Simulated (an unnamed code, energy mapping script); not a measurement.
# CrTe in the zinc-blende structure: exchange couplings from total energies, part 2 of 2

How strongly do the moments of CrTe in the zinc-blende structure couple under PBE+U (3.5 eV)? The plan is to run several orders and fit a Heisenberg model.

PBE with U = 3.5 eV on Cr d, ortho-atomic projectors; plane waves, U on orthogonalised atomic orbitals unless named otherwise, collinear spin, no spin–orbit coupling.

So far. Step 4 (Run 1 (parallel; cell A, 4 atoms)): The run ends ferromagnetic.

## 5. Run 2 (compensated +−; cell A, 4 atoms)

This order reverses 6 of the 12 neighbours at 4.49 Å and 6 of the 6 neighbours at 6.35 Å, counted for an average magnetic atom.

Contents of input.yaml:

```yaml
crystal:
  lattice:
    - [0.0, -3.173620314, -3.173620314]
    - [-3.173620314, 0.0, -3.173620314]
    - [3.173620314, 3.173620314, -6.347240628]
  atoms:
    - { symbol: Cr, position: [0.5, 0.5, 0.5], spin: 3.0 }
    - { symbol: Cr, position: [0.0, 0.0, 0.0], spin: -3.0 }
    - { symbol: Te, position: [0.125, 0.125, 0.625] }
    - { symbol: Te, position: [0.625, 0.625, 0.125] }
magnetization:
  spin_polarized: true
kpoints:
  mp_grid: { grid: [8, 8, 8] }
hamiltonian:
  xc: pbe
  hubbard:
    sites:
      - { species: Cr, l: d, u_eff: 3.5 }
      - { site: 0, l: d, u_eff: 3.5, starting_ns: [{ spin: up, occupation_matrix: cr1_major }, { spin: down, occupation_matrix: cr1_minor }] }
      - { site: 1, l: d, u_eff: 3.5, starting_ns: [{ spin: up, occupation_matrix: cr1_minor }, { spin: down, occupation_matrix: cr1_major }] }
    projectors: ortho-atomic
    occupation_matrices:
      cr1_major:
        matrix:
          - [0.975, 0.0, 0.0, 0.0, 0.0]
          - [0.0, 0.894, 0.0, 0.0, 0.0]
          - [0.0, 0.0, 0.894, 0.0, 0.0]
          - [0.0, 0.0, 0.0, 0.975, 0.0]
          - [0.0, 0.0, 0.0, 0.0, 0.894]
      cr1_minor:
        matrix:
          - [0.023, 0.0, 0.0, 0.0, 0.0]
          - [0.0, 0.059, 0.0, 0.0, 0.0]
          - [0.0, 0.0, 0.059, 0.0, 0.0]
          - [0.0, 0.0, 0.0, 0.023, 0.0]
          - [0.0, 0.0, 0.0, 0.0, 0.059]
scf:
  occupations: { method: fermi_dirac, width: 0.05 }
output:
  eigenvalues: true
  write_density: true
  write_potential: true
  elf: true
  volumetric_format: npy
```

Launch:

```bash
> dft run input.yaml --threads 4 --pin off --max-ram 8192MiB --backend cpu --events-out ev --progress --plain --runs-dir out
```

Numbers of over 12 decimals in the logs are rounded to 6 here.

What it wrote:

```text
[...]
Crystal: 4 atoms, lattice volume = 127.857 Å³
Basis set: ecut = 420 eV, 2467 PW (Γ)
Bands: 40, of which v1, the nominal top of the filled ones, is band 30 counted from 1 (29 counted from 0)
Symmetry: 6 space group operations
[...]
k-points: 65 of 512 (time reversal used)
[...]
Starting moments: Σ|m| = 6 μB on 2 of 4 sites
Starting magnetic order: antiferromagnet; a translation exchanges its spin sublattices: spin-degenerate at every k-point
[...]
SCF iter   1: F=—  HF=-20711.679003 eV  |F-HF|=—  |Δ(HF+E_count)|=         —  Δρ=3.52e-2 (↑3.52e-2 ↓3.52e-2)  dr2=5.56e0  dr2_m=5.18e-1  M=0.000 μB ∫|m|=8.287 μB  β_m=1.00  ethr=3.10e-3  ⟨swp⟩=6.0  Hψ=10496  notcnv=0
[...]
SCF iter  10: F=—  HF=-20711.987315 eV  |F-HF|=—  |Δ(HF+E_count)|=   4.36e-3  Δρ=5.91e-5 (↑5.91e-5 ↓5.91e-5)  dr2=5.73e-6  dr2_m=2.00e-6  M=0.000 μB ∫|m|=9.452 μB  β_m=0.30  ethr=3.49e-7  ⟨swp⟩=2.0  Hψ=4095  notcnv=0  defer=124
[...]
spin-set hold released at iteration 10 (site moments contracting): the magnetisation degrees of freedom join the quasi-Newton model from the next iteration; the mixer history was flushed
SCF iter  11: F=—  HF=-20711.989497 eV  |F-HF|=—  |Δ(HF+E_count)|=   2.18e-3  Δρ=1.23e-4 (↑1.23e-4 ↓1.23e-4)  dr2=3.73e-5  dr2_m=7.54e-6  M=0.000 μB ∫|m|=9.455 μB  β_m=0.65  ethr=9.55e-9  ⟨swp⟩=2.2  Hψ=4580  notcnv=0  defer=124
[...]
SCF iter  16: F=-20711.991720 eV  HF=-20711.991720 eV  |F-HF|=1.55e-8  |Δ(HF+E_count)|=   2.52e-8  Δρ=4.61e-6 (↑4.61e-6 ↓4.61e-6)  dr2=9.38e-8  dr2_m=8.17e-9  M=0.000 μB ∫|m|=9.456 μB  ethr=1.67e-10  ⟨swp⟩=9.1  Hψ=8485  notcnv=0
SCF 1 converged in 16 iterations: F = -20711.991720 eV  dr2 = 9.38e-8
[...]
SCF converged after 16 iterations
Magnetization: 0.0000 μB (30.0000 up, 30.0000 down)
Absolute magnetization: 9.4642 μB (∫|ρ↑−ρ↓|, with the PAW one-centre terms)
[...]
Per-site moments (μB) at R_I (Å): [(3.915570, 1.133730), (-3.915570, 1.133730), (-0.193969, 1.133730), (0.193969, 1.133730)]
Free energy (F): -20711.991720 eV
[...]
Internal energy: -20711.962794 eV  (E = F + TS)
E sigma→0 (E₀):  -20711.977257 eV
Entropy (-TS):   -0.028926 eV (-7.232 meV/atom)
Fermi energy:    6.498603 eV
[...]
--- Specified on-site occupations, and those of the state reported ---
  electrons in the specified blocks: 9.7100 specified, 9.6861 found
[...]
--- Band table (eV; the first three rows and the last of 130) ---
  k-point 0 ↑: bands = [... 26 lower, 5.5357, 5.5357, 7.0275, 7.7142, 7.7142, 9.0331, 10.3198, 10.9555, ... 6 higher]
  k-point 1 ↑: bands = [... 26 lower, 5.5328, 5.5328, 6.8948, 7.7091, 7.7091, 9.1855, 10.3558, 10.9687, ... 6 higher]
  k-point 2 ↑: bands = [... 26 lower, 5.5257, 5.5257, 6.6175, 7.6971, 7.6971, 9.5030, 10.4704, 11.0001, ... 6 higher]
  k-point 64 ↓: bands = [... 26 lower, 4.5011, 5.0037, 5.7467, 5.7753, 6.0826, 9.8528, 10.4515, 10.7807, ... 6 higher]
Occupation matrices written to <dir>
```

The job ended after 21 s (4 threads of Arm Neoverse V1, shared host; peak memory 0.76 GiB; 81 s of CPU time).

Spin moment in the sphere by atom:

```tsv
atom	spin moment in the sphere (μB)
Cr1	3.92
Cr2	-3.92
Te3	-0.19
Te4	0.19
```

The run ends antiferromagnetic, 222.03 meV a magnetic atom above the parallel order of its cell (energies taken at zero occupation width, not the printed F).

Spin density in the ac plane at fractional y = 0.000, with atoms of Cr within 0.2 Å of it.

Values in e/Å³, 24 rows by 14 columns, each cell a mean:
```
-4.0 -2.6 -0.9 -0.2 -0.1  0.0  0.0  0.0  0.0  0.0 -0.1 -0.2 -0.8 -2.3
-1.5 -1.2 -0.5 -0.2 -0.1  0.0  0.0  0.0  0.0  0.0  0.0 -0.1 -0.3 -0.8
-0.3 -0.3 -0.2 -0.1  0.0  0.0  0.0  0.0  0.0  0.0  0.0  0.0 -0.1 -0.2
-0.1 -0.1 -0.1  0.0  0.0  0.0  0.0  0.0  0.0  0.0  0.0  0.0  0.0 -0.1
 0.0  0.0  0.0  0.0  0.0  0.0  0.0  0.0  0.0  0.0  0.0  0.0  0.0  0.0
 0.0  0.0  0.0  0.0  0.0  0.0  0.0  0.0  0.0  0.0  0.0  0.0  0.0  0.0
 0.0  0.0  0.0  0.0  0.0  0.0  0.0  0.0  0.0  0.0  0.0  0.0  0.0  0.0
 0.0  0.0  0.0  0.0  0.0  0.0  0.0  0.0  0.0  0.0  0.0  0.0  0.0  0.0
 0.0  0.0  0.0  0.0  0.0  0.0  0.0  0.0  0.0  0.0  0.0  0.0  0.0  0.0
 0.0  0.0  0.0  0.0  0.0  0.0  0.0  0.0  0.0  0.0  0.0  0.0  0.0  0.0
 0.0  0.0  0.0  0.0  0.0  0.0  0.0  0.0  0.0  0.0  0.0  0.0  0.0  0.0
 0.0  0.0  0.0  0.0  0.0  0.0  0.0  0.0  0.0  0.0  0.0  0.0  0.0  0.0
 0.0  0.0  0.0  0.0  0.0  0.0  0.0  0.0  0.0  0.0  0.0  0.0  0.0  0.0
 0.0  0.0  0.0  0.0  0.0  0.0  0.0  0.0  0.0  0.0  0.0  0.0  0.0  0.0
 0.0  0.0  0.0  0.0  0.0  0.0  0.0  0.0  0.0  0.0  0.0  0.0  0.0  0.0
 0.0  0.0  0.0  0.0  0.0  0.0  0.0  0.0  0.0  0.0  0.0  0.0  0.0  0.0
 0.0  0.0  0.0  0.0  0.0  0.0  0.0  0.0  0.0  0.0  0.0  0.0  0.0  0.0
 0.0  0.0  0.0  0.0  0.0  0.0  0.0  0.0  0.0  0.0  0.0  0.0  0.0  0.0
 0.0  0.0  0.0  0.0  0.0  0.0  0.0  0.0  0.0  0.0  0.0  0.0  0.0  0.0
-0.1  0.0  0.0  0.0  0.0  0.0  0.0  0.0  0.0  0.0  0.0 -0.1 -0.1 -0.1
-0.2 -0.1  0.0  0.0  0.0  0.0  0.0  0.0  0.0  0.0 -0.1 -0.1 -0.2 -0.2
-0.7 -0.3 -0.1  0.0  0.0  0.0  0.0  0.0  0.0  0.0 -0.1 -0.2 -0.5 -0.8
-2.6 -1.2 -0.3 -0.1  0.0  0.0  0.0  0.0  0.0  0.0 -0.1 -0.3 -1.2 -2.5
-5.2 -2.6 -0.7 -0.2  0.0  0.0  0.0  0.0  0.0  0.0 -0.1 -0.3 -1.4 -3.9
```
Columns run along a (4.5 Å), rows up along c (7.8 Å). Atoms in or near the plane, at fractional coordinates: Cr at (0.00, 0.00).

ELF in the ac plane at fractional y = 0.000, with atoms of Cr within 0.2 Å of it. It is the smooth field of the valence electrons, not physical close to the nuclei.

Ten even steps from '0' (0.02) to '9' (0.93), each cell a mean:
```
98511344431158
66411122221125
22111111111111
33332100000123
66665310000246
66666531000356
54445652001366
43124564101366
53113565200366
54223566310256
65445566310146
66666665310024
45666664210012
12444432100000
00111110000000
00000000000000
00000000000000
00011111000000
11123332211111
11234554321111
11245666532112
52135666641245
86224666641268
98412566541279
```
Columns run along a (4.5 Å), rows up along c (7.8 Å). Atoms in or near the plane, at fractional coordinates: Cr at (0.00, 0.00).

## 6. Run 3 (parallel; cell B, 4 atoms)

The parallel order again, as the reference for this cell.

This run holds the same structure in another cell (c 7.774 → 6.347 Å, α 73.2 → 90.0°, β 73.2 → 90.0°, γ 60.0 → 90.0°).

Contents of input.yaml:

```yaml
crystal:
  lattice:
    - [0.0, -3.173620314, -3.173620314]
    - [0.0, 3.173620314, -3.173620314]
    - [6.347240628, 0.0, 0.0]
  atoms:
    - { symbol: Cr, position: [0.5, 0.5, 0.5], spin: 3.0 }
    - { symbol: Cr, position: [0.0, 0.0, 0.0], spin: 3.0 }
    - { symbol: Te, position: [0.0, 0.5, 0.75] }
    - { symbol: Te, position: [0.5, 0.0, 0.25] }
magnetization:
  spin_polarized: true
kpoints:
  mp_grid: { grid: [7, 7, 5] }
hamiltonian:
  xc: pbe
  hubbard:
    sites:
      - { species: Cr, l: d, u_eff: 3.5 }
      - { site: 0, l: d, u_eff: 3.5, starting_ns: [{ spin: up, occupation_matrix: cr1_major }, { spin: down, occupation_matrix: cr1_minor }] }
      - { site: 1, l: d, u_eff: 3.5, starting_ns: [{ spin: up, occupation_matrix: cr1_major }, { spin: down, occupation_matrix: cr1_minor }] }
    projectors: ortho-atomic
    occupation_matrices:
      cr1_major:
        matrix:
          - [0.975, 0.0, 0.0, 0.0, 0.0]
          - [0.0, 0.894, 0.0, 0.0, 0.0]
          - [0.0, 0.0, 0.894, 0.0, 0.0]
          - [0.0, 0.0, 0.0, 0.975, 0.0]
          - [0.0, 0.0, 0.0, 0.0, 0.894]
      cr1_minor:
        matrix:
          - [0.023, 0.0, 0.0, 0.0, 0.0]
          - [0.0, 0.059, 0.0, 0.0, 0.0]
          - [0.0, 0.0, 0.059, 0.0, 0.0]
          - [0.0, 0.0, 0.0, 0.023, 0.0]
          - [0.0, 0.0, 0.0, 0.0, 0.059]
scf:
  occupations: { method: fermi_dirac, width: 0.05 }
output:
  eigenvalues: true
```

What it wrote:

```text
[...]
Crystal: 4 atoms, lattice volume = 127.857 Å³
Basis set: ecut = 420 eV, 2477 PW (Γ)
Bands: 40, of which v1, the nominal top of the filled ones, is band 30 counted from 1 (29 counted from 0)
Symmetry: 16 space group operations
[...]
k-points: 30 of 245 (time reversal used)
[...]
Starting moments: Σ|m| = 6 μB on 2 of 4 sites
[...]
k-point 0 ↑: bands = [... 26 lower, 4.3592, 4.3630, 4.5098, 4.6632, 4.8936, 5.7644, 5.7644, 8.3836, ... 6 higher]
  k-point 1 ↑: bands = [... 26 lower, 4.3379, 4.3733, 4.4145, 4.4952, 5.3807, 6.0086, 6.0086, 7.6485, ... 6 higher]
  k-point 2 ↑: bands = [... 26 lower, 4.2841, 4.2879, 4.4106, 4.4571, 6.1216, 6.5983, 6.5983, 6.8857, ... 6 higher]
  k-point 29 ↓: bands = [... 26 lower, 9.7844, 9.8105, 10.5987, 10.6005, 11.0227, 11.0921, 11.3303, 11.3668, ... 6 higher]
Occupation matrices written to <dir>
[key lines of the parts left out:]
SCF converged after 16 iterations
Magnetization: 8.0000 μB (34.0000 up, 26.0000 down)
Free energy (F): -20712.432834 eV
Fermi energy:    6.634867 eV
```

Wall time 16 s (4 threads); peak memory 0.57 GiB; 62 s of CPU time.

The run ends ferromagnetic. For each magnetic atom its energy differs from the parallel run of the first cell by -0.67 meV, an error that one common reference would have brought in.

## 7. Compensated +− start in cell B (4 atoms)

This order reverses 8 of the 12 neighbours at 4.49 Å and 0 of the 6 neighbours at 6.35 Å, counted for an average magnetic atom.

Edit input.yaml of step 6 so:

```diff
@@ -7,3 +7,3 @@
     - { symbol: Cr, position: [0.5, 0.5, 0.5], spin: 3.0 }
-    - { symbol: Cr, position: [0.0, 0.0, 0.0], spin: 3.0 }
+    - { symbol: Cr, position: [0.0, 0.0, 0.0], spin: -3.0 }
     - { symbol: Te, position: [0.0, 0.5, 0.75] }
@@ -20,3 +20,3 @@
       - { site: 0, l: d, u_eff: 3.5, starting_ns: [{ spin: up, occupation_matrix: cr1_major }, { spin: down, occupation_matrix: cr1_minor }] }
-      - { site: 1, l: d, u_eff: 3.5, starting_ns: [{ spin: up, occupation_matrix: cr1_major }, { spin: down, occupation_matrix: cr1_minor }] }
+      - { site: 1, l: d, u_eff: 3.5, starting_ns: [{ spin: up, occupation_matrix: cr1_minor }, { spin: down, occupation_matrix: cr1_major }] }
     projectors: ortho-atomic
```

What it wrote:

```text
[...]
Crystal: 4 atoms, lattice volume = 127.857 Å³
Basis set: ecut = 420 eV, 2477 PW (Γ)
Bands: 40, of which v1, the nominal top of the filled ones, is band 30 counted from 1 (29 counted from 0)
Symmetry: 8 space group operations
[...]
k-points: 30 of 245 (time reversal used)
[...]
Starting moments: Σ|m| = 6 μB on 2 of 4 sites
[...]
k-point 0 ↑: bands = [... 26 lower, 4.9139, 4.9139, 6.8161, 7.2282, 7.2282, 9.0658, 9.9181, 10.2115, ... 6 higher]
  k-point 1 ↑: bands = [... 26 lower, 4.9801, 4.9801, 6.5863, 7.1631, 7.1631, 9.4682, 10.1872, 10.2910, ... 6 higher]
  k-point 2 ↑: bands = [... 26 lower, 5.0898, 5.0898, 6.3264, 7.0520, 7.0520, 10.1474, 10.4689, 10.8482, ... 6 higher]
  k-point 29 ↓: bands = [... 26 lower, 4.5948, 5.0621, 5.2175, 5.5037, 5.7322, 10.2749, 10.3609, 10.9724, ... 6 higher]
Occupation matrices written to <dir>
[key lines of the parts left out:]
SCF converged after 15 iterations
Magnetization: 0.0000 μB (30.0000 up, 30.0000 down)
Free energy (F): -20711.834490 eV
Fermi energy:    6.501574 eV
```

Elapsed: 14 s, on 4 threads; peak memory 0.58 GiB.

The run ends antiferromagnetic, 301.67 meV a magnetic atom above the parallel order of its cell (energies taken at zero occupation width, not the printed F).

## 8. From energies to couplings

Each energy difference is a sum of couplings weighted by the pairs that the order reverses. A few near shells are fitted to the differences by least squares. Energies are those extrapolated to zero occupation width, not the free energies F.

Energies from the parallel order of the same cell:

```tsv
order	atoms	energy (meV a magnetic atom)	moments (μB)	moments kept as typed	opposed neighbours at 4.49, 6.35 Å
parallel in cell A	4	0.00	3.93	yes	0, 0
compensated +− in cell A	4	222.03	3.92	yes	6, 6
parallel in cell B	4	0.00	3.93	yes	0, 0
compensated +− in cell B	4	301.67	3.91	yes	8, 0
```

Couplings from the energies, with E = −Σ J e·e over ordered pairs:

```tsv
pair	distance (Å)	neighbours	J (meV)
Cr–Cr	4.49	12	18.9
Cr–Cr	6.35	6	-0.352
```

These orders cannot tell some unfitted shells from fitted ones: the value at 4.49 Å holds J(4.49) + 2 J(7.77); other unfitted shells add to the values wholly or in part. No temperature is drawn.

## 9. Summary of results

```json
{"lowest order tried": "parallel", "largest fitted value (a combination of shells), Cr–Cr at 4.49 Å": "18.9 meV"}
```

What this shows: Of the orders tried, CrTe in the zinc-blende structure prefers parallel moments under PBE+U (3.5 eV). Orders that were not tried, spirals among them, may lie lower. The largest fitted value is 19 meV, at 4.49 Å. It is a combination of shells that these orders cannot split, so neither its size nor its sign can be laid on that pair alone. The orders also reverse pairs at 7.77 Å, which are not fitted, so the fitted values hold their part too. No fitted order reverses the pairs at 8.98 Å, so their coupling is unknown and is set to zero in the model. 2 energy differences fix 2 couplings with none to spare, so the fit tests nothing. In the fitted orders moments change by up to 0.27 % against the parallel run of the same cell, so their size stays put. Every order is gapless on its mesh at this level. In a metal exchange reaches farther, and a short model of fixed moments is less apt. With a near shell that the orders cannot separate, no temperature is given. The cell was built from a prototype and relaxed; a distortion that needs a larger cell, or another structure that the compound may prefer, is not captured.

[Logs and program files are shortened in this print: banners, set-up blocks, solver, clock and traceback lines can be left out without a mark of their own.]

[Logs are printed without paths, hosts, clocks, repeated set-up lines and the standing remarks that a program may print on its own settings, such as how far it seeks lower states.]

[Hosts, paths, dates, database ids (printed as entryN), source tags and the programs' standing remarks are cut or masked in the printed files.]

[Where a cell is said to come from a database of computed structures, the database is the Materials Project.]
